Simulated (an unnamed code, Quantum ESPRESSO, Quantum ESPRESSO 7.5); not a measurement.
# 1T-SnCl2, 1 layer: response to a perpendicular field

How does 1T-SnCl2, 1 layer respond to a gate-like field without added charge?

Program: Quantum ESPRESSO 7.5. Level of theory: plane-wave DFT, PBE, PseudoDojo norm-conserving pseudopotentials (geometry and cross-check by the unnamed code with PAW datasets; geometry under PBE). Results are calculated unless marked as measured.

### Step 1. Starting point

The cell holds 3 atoms: 2 Cl and 1 Sn. Its edges and angles: a = 3.284 Å, b = 3.284 Å, c = 19.812 Å, α = 90.0°, β = 90.0°, γ = 120.0°. It derives from SnCl2. Vacuum lies along c.

This sheet is a model structure: its symmetry is held, and its stability is not tested here.

### Step 2. Geometry from the unnamed code

A relaxation in the unnamed code fixes the structure of this slab for the runs on it.

Input file input.yaml:

```yaml
crystal:
  lattice:
    - [3.284153, 0.0, 0.0]
    - [-1.6420765, 2.8441599279, 0.0]
    - [0.0, 0.0, 19.8119316783]
  atoms:
    - { symbol: Cl, position: [0.6666666667, 0.3333333333, 0.4290343889] }
    - { symbol: Sn, position: [0.0, 0.0, 0.5] }
    - { symbol: Cl, position: [0.3333333333, 0.6666666667, 0.5709656111] }
kpoints:
  mp_grid: { grid: [12, 12, 1] }
hamiltonian:
  xc: pbe
scf:
  occupations: { method: fermi_dirac, width: 0.05 }
  convergence: { dr2_threshold: 1.0e-08 }
efield:
  axis: 3
  dipole_correction: true
  ramp_position: 0.97
  ramp_width: 0.04
relax:
  f_tol: 0.01
  cell: { fix: [c, alpha, beta] }
output:
  write_potential: true
  write_density: true
  volumetric_format: npy
```

The run is started by

```bash
$ dft run input.yaml --threads 4 --pin off --max-ram 8192MiB --backend cpu --events-out ev --progress --plain --runs-dir out
```

Numbers of over 12 decimals in the logs are rounded to 6 here.

The program printed:

```text
Warning: relax.cell: scf.convergence.dr2_threshold = 1e-8 eV is looser than the 3e-10 eV advised for a relaxation that steers and ends on the stress (1e-10 eV for each atom of the cell: 3). What an SCF threshold leaves in a stress goes as its square root, and in the free energy as the threshold itself, and one threshold admits the most on a small cell: [figures from the program's tests cut] Set scf.convergence.dr2_threshold to 3e-10 eV or tighter. The threshold is an SCF's pass mark: one that does not reach it within its budget of iterations ends unconverged, or closes short of it on a stop that the run arms, and scf.convergence.dr2_threshold's page says what that costs each kind of run
Engine: dft, aarch64-unknown-linux-gnu
Pseudopotentials: kind: paw
Pseudopotential: Cl, paw, valence charge 7, recommended cutoff 420 eV (normal), Cl.paw
Pseudopotential: Sn, paw, valence charge 14, recommended cutoff 420 eV (normal), Sn.paw
Functional definition: PBE
  parameter kappa = 0.804
  parameter beta = 0.066725
  exchange = pbe_x(kappa = kappa, mu = beta*pi^2/3)
  correlation = pbe_c(beta = beta)
Crystal: 3 atoms, lattice volume = 185.056 Å³
Basis set: ecut = 420 eV, 3679 PW (Γ), exchange–correlation on 48×48×270 points (8 copies of the dense FFT grid, shifted against one another)
Bands: 18, of which v1, the nominal top of the filled ones, is band 14 counted from 1 (13 counted from 0)
Symmetry: 6 space group operations
k-points: 19 of 144 (time reversal used)
Non-local potential: Cl, projectors of the file, l = 0: 2, l = 1: 2, l = 2: 2
Non-local potential: Sn, projectors of the file, l = 0: 2, l = 1: 2, l = 2: 2, l = 3: 2
PAW form: soft (Blöchl's): semilocal exchange-correlation on the pseudo side does not see the compensation charge
PAW one-centre angular grid: Cl, 110 points (default); XC on 64 Gauss nodes
PAW one-centre angular grid: Sn, 590 points (default); XC on 64 Gauss nodes
Initial density: superposition of atomic densities (neutral atoms: chi_scale 0, normalization atom), corrected by the library's trained network
Initial wavefunctions: pseudopotential atomic-orbital guess
Functional: x = pbe(κ = 0.804, μ = 0.219515), c = pbe(β = 0.066725)
SCF iter   1: F=—  HF=-8180.005588 eV  |F-HF|=—  |Δ(HF+E_count)|=         —  Δρ=5.12e-3  dr2=8.35e-2  ethr=1.77e-3  p=-0.000 e·Å  D=-1.10e-4 V/Å  ΔV_dip=0.00 eV  dr2_dipole=1.39e-7  V_vac-E_F(+/−)=2.47/2.47 eV  ⟨swp⟩=10.6  Hψ=2596  notcnv=0
efield: sawtooth ramp at fractional position 0.9700 (set: `efield.ramp_position`, or a place that a band, a saddle search or an elastic batch's reference lends), width 0.0400; the density the first Hamiltonian is built on has a dipole p = -0.000 e·Å; the dipole correction subtracts the counter field D = -1.10e-4 V/Å, which shifts the + side's vacuum level by +0.00 eV against the − side's; the planar-averaged density in the ramp window peaks in size at 1.3e-5 e/Å³
preconditioner: auto → none  [insulator: Δε(μ)=0.740 eV  Ē_g=17.436 eV  σ=0.050 eV  W_gap=1.00  n_scr=12 (ndim 8)  ℏωp=14.4 eV  f_vac=0.687  D(μ)=0.00/eV (n_scr^D=0)  ε∞_Penn≈1.7]
SCF iter   2: F=—  HF=-8179.992241 eV  |F-HF|=—  |Δ(HF+E_count)|=   1.33e-2  Δρ=3.37e-3  dr2=3.21e-2  ethr=2.98e-4  p=0.000 e·Å  D=1.51e-4 V/Å  ΔV_dip=-0.00 eV  dr2_dipole=1.73e-6  V_vac-E_F(+/−)=2.98/2.99 eV  ⟨swp⟩=4.1  Hψ=1007  notcnv=0
SCF iter   3: F=—  HF=-8179.985833 eV  |F-HF|=—  |Δ(HF+E_count)|=   6.41e-3  Δρ=1.89e-3  dr2=4.49e-3  ethr=1.15e-4  p=-0.001 e·Å  D=-4.96e-4 V/Å  ΔV_dip=0.01 eV  dr2_dipole=1.09e-5  V_vac-E_F(+/−)=2.75/2.74 eV  ⟨swp⟩=2.9  Hψ=546  notcnv=0
SCF iter   4: F=—  HF=-8179.986110 eV  |F-HF|=—  |Δ(HF+E_count)|=   2.77e-4  Δρ=5.92e-4  dr2=2.04e-3  ethr=1.60e-5  p=0.003 e·Å  D=2.93e-3 V/Å  ΔV_dip=-0.06 eV  dr2_dipole=4.25e-4  V_vac-E_F(+/−)=2.76/2.82 eV  ⟨swp⟩=2.2  Hψ=496  notcnv=0
SCF iter   5: F=—  HF=-8179.986877 eV  |F-HF|=—  |Δ(HF+E_count)|=   7.67e-4  Δρ=6.81e-4  dr2=8.01e-3  ethr=7.28e-6  p=-0.006 e·Å  D=-6.32e-3 V/Å  ΔV_dip=0.13 eV  dr2_dipole=1.97e-3  V_vac-E_F(+/−)=2.86/2.74 eV  ⟨swp⟩=2.8  Hψ=731  notcnv=0  recentre
SCF iter   6: F=—  HF=-8179.985921 eV  |F-HF|=—  |Δ(HF+E_count)|=   9.56e-4  Δρ=2.17e-4  dr2=2.78e-4  ethr=7.28e-6  p=0.001 e·Å  D=1.07e-3 V/Å  ΔV_dip=-0.02 eV  dr2_dipole=5.70e-5  V_vac-E_F(+/−)=2.78/2.81 eV  ⟨swp⟩=2.9  Hψ=691  notcnv=0
SCF iter   7: F=—  HF=-8179.985906 eV  |F-HF|=—  |Δ(HF+E_count)|=   1.53e-5  Δρ=4.20e-5  dr2=8.39e-6  ethr=9.92e-7  p=0.000 e·Å  D=1.91e-4 V/Å  ΔV_dip=-0.00 eV  dr2_dipole=1.71e-6  V_vac-E_F(+/−)=2.80/2.80 eV  ⟨swp⟩=2.4  Hψ=475  notcnv=0
SCF iter   8: F=—  HF=-8179.985882 eV  |F-HF|=—  |Δ(HF+E_count)|=   2.42e-5  Δρ=8.02e-6  dr2=2.03e-7  ethr=3.00e-8  p=0.000 e·Å  D=3.50e-5 V/Å  ΔV_dip=-0.00 eV  dr2_dipole=3.94e-8  V_vac-E_F(+/−)=2.80/2.80 eV  ⟨swp⟩=2.5  Hψ=572  notcnv=0
SCF iter   9: F=-8179.985882 eV  HF=-8179.985882 eV  |F-HF|=1.40e-9  |Δ(HF+E_count)|=   4.96e-8  Δρ=2.81e-6  dr2=9.47e-9  ethr=3.57e-11  p=-0.000 e·Å  D=-1.08e-6 V/Å  ΔV_dip=0.00 eV  dr2_dipole=1.44e-11  V_vac-E_F(+/−)=2.80/2.80 eV  ⟨swp⟩=9.2  Hψ=2841  notcnv=0
SCF 1 converged in 9 iterations: F = -8179.985882 eV  dr2 = 9.47e-9
  greatest PAW one-centre occupation: 0.995 electrons in one spin orbital (limit 2), on the Sn atom at site 1 (counted from 0), in its partial waves of l = 2
relax step   1: F+E_penalty+E_count = -8179.98588169 eV  Δ(F+E_penalty+E_count) = +0.000e0 eV  max|allowed force component| = 7.521e0 eV/Å  Δτ_max = 0.0000 Å  P = +20.687 GPa  Ω = 185.056 Å³  fix = [c, alpha, beta]  reactions: c +18.309 GPa  (9 SCF iters, accepted)
Crystal: 3 atoms, lattice volume = 194.257 Å³
Basis set: ecut = 420 eV, 3835 PW (Γ), exchange–correlation on 48×48×270 points (8 copies of the dense FFT grid, shifted against one another)
Initial density: handed on by an earlier stage of this run
Initial wavefunctions: those handed on with the density
iter 1 solved again at ethr=7.50e-4 eV; its pass at ethr=3.10e-3 eV (dr2=2.10e-1 eV) is discarded
SCF iter   1: F=—  HF=-8183.269256 eV  |F-HF|=—  |Δ(HF+E_count)|=         —  Δρ=6.20e-3  dr2=2.10e-1  ethr=7.50e-4  p=-0.000 e·Å  D=-7.35e-7 V/Å  ΔV_dip=0.00 eV  dr2_dipole=1.91e-10  V_vac-E_F(+/−)=3.54/3.54 eV  ⟨swp⟩=1.3  Hψ=2487  notcnv=0
[...]
relax step   9: F+E_penalty+E_count = -8186.01141204 eV  Δ(F+E_penalty+E_count) = -7.771e-4 eV  max|allowed force component| = 9.021e-5 eV/Å  Δτ_max = 0.0117 Å  P = -0.020 GPa  Ω = 287.568 Å³  energy of the carried Pulay correction = -1.347e-2 eV  fix = [c, alpha, beta]  reactions: c -0.072 GPa  (7 SCF iters, accepted)
relax step  10: F+E_penalty+E_count = -8186.09783956 eV  Δ(F+E_penalty+E_count) = -8.643e-2 eV  max|allowed force component| = 7.224e-4 eV/Å  Δτ_max = 0.0000 Å  P = +0.394 GPa  Ω = 287.568 Å³  fix = [c, alpha, beta]  reactions: c -0.001 GPa  stress off target by 5.91e-1 GPa on what of the cell is left free  SCF on the basis re-selected at this cell (its energy is not comparable with the rows above)  (7 SCF iters)
relax step  11: F+E_penalty+E_count = -8186.13239305 eV  Δ(F+E_penalty+E_count) = -3.455e-2 eV  max|allowed force component| = 3.941e-3 eV/Å  Δτ_max = 0.0530 Å  P = +0.211 GPa  Ω = 299.838 Å³  energy of the carried Pulay correction = -3.915e-4 eV  fix = [c, alpha, beta]  reactions: c -0.006 GPa  (8 SCF iters, accepted)
relax step  12: F+E_penalty+E_count = -8186.14849113 eV  Δ(F+E_penalty+E_count) = -1.610e-2 eV  max|allowed force component| = 1.411e-2 eV/Å  Δτ_max = 0.0670 Å  P = -0.008 GPa  Ω = 315.850 Å³  energy of the carried Pulay correction = -1.019e-3 eV  fix = [c, alpha, beta]  reactions: c -0.019 GPa  (8 SCF iters, accepted)
relax step  13: F+E_penalty+E_count = -8186.14855867 eV  Δ(F+E_penalty+E_count) = -6.754e-5 eV  max|allowed force component| = 2.669e-3 eV/Å  Δτ_max = 0.0074 Å  P = -0.002 GPa  Ω = 316.796 Å³  energy of the carried Pulay correction = -1.061e-3 eV  fix = [c, alpha, beta]  reactions: c -0.002 GPa  (6 SCF iters, accepted)
iter 1 solved again at ethr=4.26e-7 eV; its pass at ethr=3.10e-3 eV (dr2=1.19e-4 eV) is discarded
SCF iter   1: F=—  HF=-8186.149616 eV  |F-HF|=—  |Δ(HF+E_count)|=         —  Δρ=4.53e-5  dr2=9.02e-7  ethr=4.26e-7  p=0.000 e·Å  D=7.11e-6 V/Å  ΔV_dip=-0.00 eV  dr2_dipole=1.38e-9  V_vac-E_F(+/−)=5.54/5.54 eV  ⟨swp⟩=3.1  Hψ=3016  notcnv=0
efield: sawtooth ramp at fractional position 0.9700 (set: `efield.ramp_position`, or a place that a band, a saddle search or an elastic batch's reference lends), width 0.0400; the density the first Hamiltonian is built on has a dipole p = 0.000 e·Å; the dipole correction subtracts the counter field D = 7.11e-6 V/Å, which shifts the + side's vacuum level by -0.00 eV against the − side's; the planar-averaged density in the ramp window peaks in size at 4.0e-7 e/Å³
preconditioner: auto → Resta (q_TF=auto, 1.821 Å⁻¹)  ε∞=1.8  [insulator: Δε(μ)=2.377 eV  Ē_g=9.962 eV  σ=0.050 eV  W_gap=1.00  n_scr=40 (ndim 8)  ℏωp=8.9 eV  f_vac=0.693  D(μ)=0.00/eV (n_scr^D=0)  ε∞_Penn≈1.8  vacuum switching on, ρ_ref=7.2e-3 e/Å³]
SCF iter   2: F=—  HF=-8186.149549 eV  |F-HF|=—  |Δ(HF+E_count)|=   6.62e-5  Δρ=2.23e-5  dr2=2.22e-7  ethr=3.22e-9  p=-0.000 e·Å  D=-4.43e-6 V/Å  ΔV_dip=0.00 eV  dr2_dipole=1.25e-9  V_vac-E_F(+/−)=5.54/5.54 eV  ⟨swp⟩=2.0  Hψ=608  notcnv=0
SCF iter   3: F=—  HF=-8186.149573 eV  |F-HF|=—  |Δ(HF+E_count)|=   2.35e-5  Δρ=5.03e-6  dr2=7.08e-8  ethr=7.94e-10  p=0.000 e·Å  D=1.80e-5 V/Å  ΔV_dip=-0.00 eV  dr2_dipole=1.12e-8  V_vac-E_F(+/−)=5.54/5.54 eV  ⟨swp⟩=2.2  Hψ=503  notcnv=0
SCF iter   4: F=—  HF=-8186.149575 eV  |F-HF|=—  |Δ(HF+E_count)|=   1.84e-6  Δρ=2.28e-6  dr2=4.90e-8  ethr=2.53e-10  p=-0.000 e·Å  D=-1.37e-5 V/Å  ΔV_dip=0.00 eV  dr2_dipole=8.94e-9  V_vac-E_F(+/−)=5.54/5.54 eV  ⟨swp⟩=3.0  Hψ=628  notcnv=0
SCF iter   5: F=-8186.149575 eV  HF=-8186.149575 eV  |F-HF|=4.90e-8  |Δ(HF+E_count)|=   2.29e-7  Δρ=8.49e-7  dr2=5.40e-9  ethr=3.57e-11  p=-0.000 e·Å  D=-3.55e-6 V/Å  ΔV_dip=0.00 eV  dr2_dipole=9.14e-10  V_vac-E_F(+/−)=5.54/5.54 eV  ⟨swp⟩=8.7  Hψ=2382  notcnv=0
SCF 14 converged in 5 iterations: F = -8186.149575 eV  dr2 = 5.40e-9
relax step  14: F+E_penalty+E_count = -8186.14957503 eV  Δ(F+E_penalty+E_count) = -1.016e-3 eV  max|allowed force component| = 3.200e-3 eV/Å  Δτ_max = 0.0000 Å  P = -0.004 GPa  Ω = 316.796 Å³  fix = [c, alpha, beta]  reactions: c -0.005 GPa  stress off target by 4.03e-3 GPa on what of the cell is left free  SCF on the basis re-selected at this cell (its energy is not comparable with the rows above)  (5 SCF iters)
basis re-selected at this cell: Δ(F+E_penalty+E_count) = -1.016e-3 eV, ΔP = -0.002 GPa vs the last step (what re-selecting the basis moved, of the pressure what is left beyond the Pulay correction that the steps carried, after the strain that the cell walked since its last selection, with what the two solves' SCF thresholds leave and, on support functions, any second-order correction that the steps lacked; it is no m [...]
WARN: The output density's exchange-correlation potential varies sharply where the density is thin. Do not read a vacuum level from v_tot or v_xc, or from such a field of the output density. On a cell that repeats whose density bears no net charge and no dipole along the vacuum's axis use v_es (v_loc + v_h of the components); under efield.dipole_correction with no amplitude use v_es + v_field, which holds any externa [...]
SCF converged after 5 iterations
Free energy (F): -8186.149575 eV
Harris-Foulkes:  -8186.149575 eV  (|F-HF|=4.90e-8)
Internal energy: -8186.149575 eV  (E = F + TS)
E sigma→0 (E₀):  -8186.149575 eV
Fermi energy:    -2.681365 eV
Dipole field:    D = 0.000029 V/Å  (p = 0.000050 e·Å, saw-weighted, corrected)
Work function:   Φ+ = 5.5435 eV   Φ− = 5.5440 eV
Levels:          The Fermi level and band energies are counted from a zero that moves with the ramp; work functions are not
--- Per-component energies (eV) ---
  E_band       = -406.836474
  E_kinetic    = 504.368434
  E_local      = -10839.541115  (includes V_loc(G=0)·N_el)
  E_nonlocal   = 23.551461
  E_hartree    = 5291.564820
  E_xc         = -597.125961
  E_vxc        = -339.586236  (∫ρ·V_xc dr)
  E_paw        = -5448.549301  (= ΣΔE_a)
  E_vpaw       = -338.758340  (= ΣTr[D̂ρ^β])
  E_aug_tail   = 0.000182  (compensation charges beyond the density's cutoff)
  E_efield     = 0.000000  (sawtooth field / dipole correction)
  E_vefield    = -0.000160  (∫n·V_field dr)
  E_ewald      = 2879.581906
  E_smearing   = -0.000000  (= −TS)
  E_closure    = 0.000000  (closes the sum)
  Σ components = -8186.149575   (vs F -8186.149575, Δ=0.00e0)
--- Forces (eV/Å), atoms counted from 1 ---
  atom   1  Cl     0.00000000     0.00000000     0.00316356
  atom   2  Sn     0.00000000     0.00000000     0.00003818
  atom   3  Cl    -0.00000000    -0.00000000    -0.00319909
  max |Σ_I F_I| component: 2.65e-6 eV/Å
--- Stress (GPa, compression-positive) ---
       -0.004026      -0.000000       0.000000
       -0.000000      -0.004026      -0.000000
        0.000000      -0.000000      -0.004822
  P = ⅓ Tr σ = -0.0043 GPa (-0.043 kbar)
--- Band table (eV; the first three rows and the last of 19) ---
  k-point 0: bands = [... 10 lower, -5.8532, -5.8532, -5.5812, -4.7057, -1.5439, 0.1395, 0.1395, 2.3330]
  k-point 1: bands = [... 10 lower, -5.8857, -5.7869, -5.5751, -4.5809, -1.3838, 0.0526, 0.2029, 2.4455]
  k-point 2: bands = [... 10 lower, -6.0222, -5.7357, -5.5729, -4.3620, -1.0303, -0.0312, 0.3678, 2.7014]
  k-point 18: bands = [... 10 lower, -6.7164, -5.6580, -5.6580, -3.9214, 0.5299, 0.5299, 0.6811, 4.0693]
--- Relaxed structure (12 steps of the walk, 12 accepted, 2 SCFs on fresh bases) ---
  F+E_penalty+E_count = -8186.14957503 eV   max|allowed force component| = 3.200e-3 eV/Å   (the final SCF, on the basis selected at the relaxed cell)
  cell:  # Å, volume = 316.7959 Å³
    - [4.296957, 0, 0]
    - [-2.148479, 3.721274, 0]
    - [0, 0, 19.8119316783]
  atoms:
    - { symbol: Cl, position: [0.666667, 0.333333, 0.424893] }
    - { symbol: Sn, position: [0, 0, 0.500000] }
    - { symbol: Cl, position: [0.333333, 0.666667, 0.575107] }
```

Run time: 26 s. Hardware: 4 threads of Arm Neoverse V2, shared host; peak memory 0.56 GiB; 99 s of CPU time.

Step by step:

```tsv
step	energy less that of the first step (eV)	largest force component (eV/Å)	pressure (GPa)	volume (Å³)
1	0.0000	7.5205	20.69	185.06
2	-3.2390	4.2285	11.74	194.26
3	-4.7720	1.6321	5.80	202.16
4	-5.4318	0.5205	2.81	221.45
5	-5.7579	0.0784	1.38	241.70
6	-5.9451	0.0822	0.55	262.79
7	-6.0221	0.1046	-0.10	284.74
8	-6.0248	0.0559	-0.12	287.91
9	-6.0255	0.0001	-0.02	287.57
10*	-6.1120	0.0007	0.39	287.57
11	-6.1465	0.0039	0.21	299.84
12	-6.1626	0.0141	-0.01	315.85
13	-6.1627	0.0027	0.00	316.80
14*	-6.1637	0.0032	0.00	316.80
```

Relaxation steps marked * repeat the geometry before them on a plane-wave basis chosen anew for their cell, so energy and pressure can jump there.

Forces are held to the 6 operations that the run works with; a distortion that breaks them can't arise in this run.

```tsv
cell as run	before	after	change
a (Å)	3.284	4.297	+30.8 %
b (Å)	3.284	4.297	+30.8 %
```

The atoms that moved most (Å, along periodic axes as changes of fractional coordinates times the final cell, across vacuum about the mean position):

```tsv
atom	dx	dy	dz	length
Cl1	0.000	0.000	-0.082	0.082
Cl3	0.000	0.000	0.082	0.082
```

Final coordinates:

```xyz
3
Lattice="4.2970 0.0000 0.0000 -2.1485 3.7213 0.0000 0.0000 0.0000 19.8119" Properties=species:S:1:pos:R:3
Cl    2.1485    1.2404    8.4180
Sn    0.0000    0.0000    9.9060
Cl    0.0000    2.4808   11.3940
```

Read from the output:

```
free energy                                                      : -8186.1496 eV
Fermi energy                                                     : -2.681 eV
gap by band count                                                : 2.377 eV
symmetry operations                                              : 6
dipole along the normal                                          : 5.03e-5 e·Å
vacuum level at the upper face over a Fermi level inside the gap : 5.543 eV
vacuum level at the lower face over a Fermi level inside the gap : 5.544 eV
```

(Continued in part 2 of 5.)

[Logs are printed without paths, hosts, clocks, repeated set-up lines and the standing remarks that a program may print on its own settings, such as how far it seeks lower states.]

[Hosts, paths, dates, database ids (printed as entryN), source tags and the programs' standing remarks are cut or masked in the printed files.]

[Maps of the electrostatic potential energy from the unnamed code leave out the sawtooth potential of an applied field or a dipole correction, so their vacuum need not be flat; planar profiles and work functions include it.]
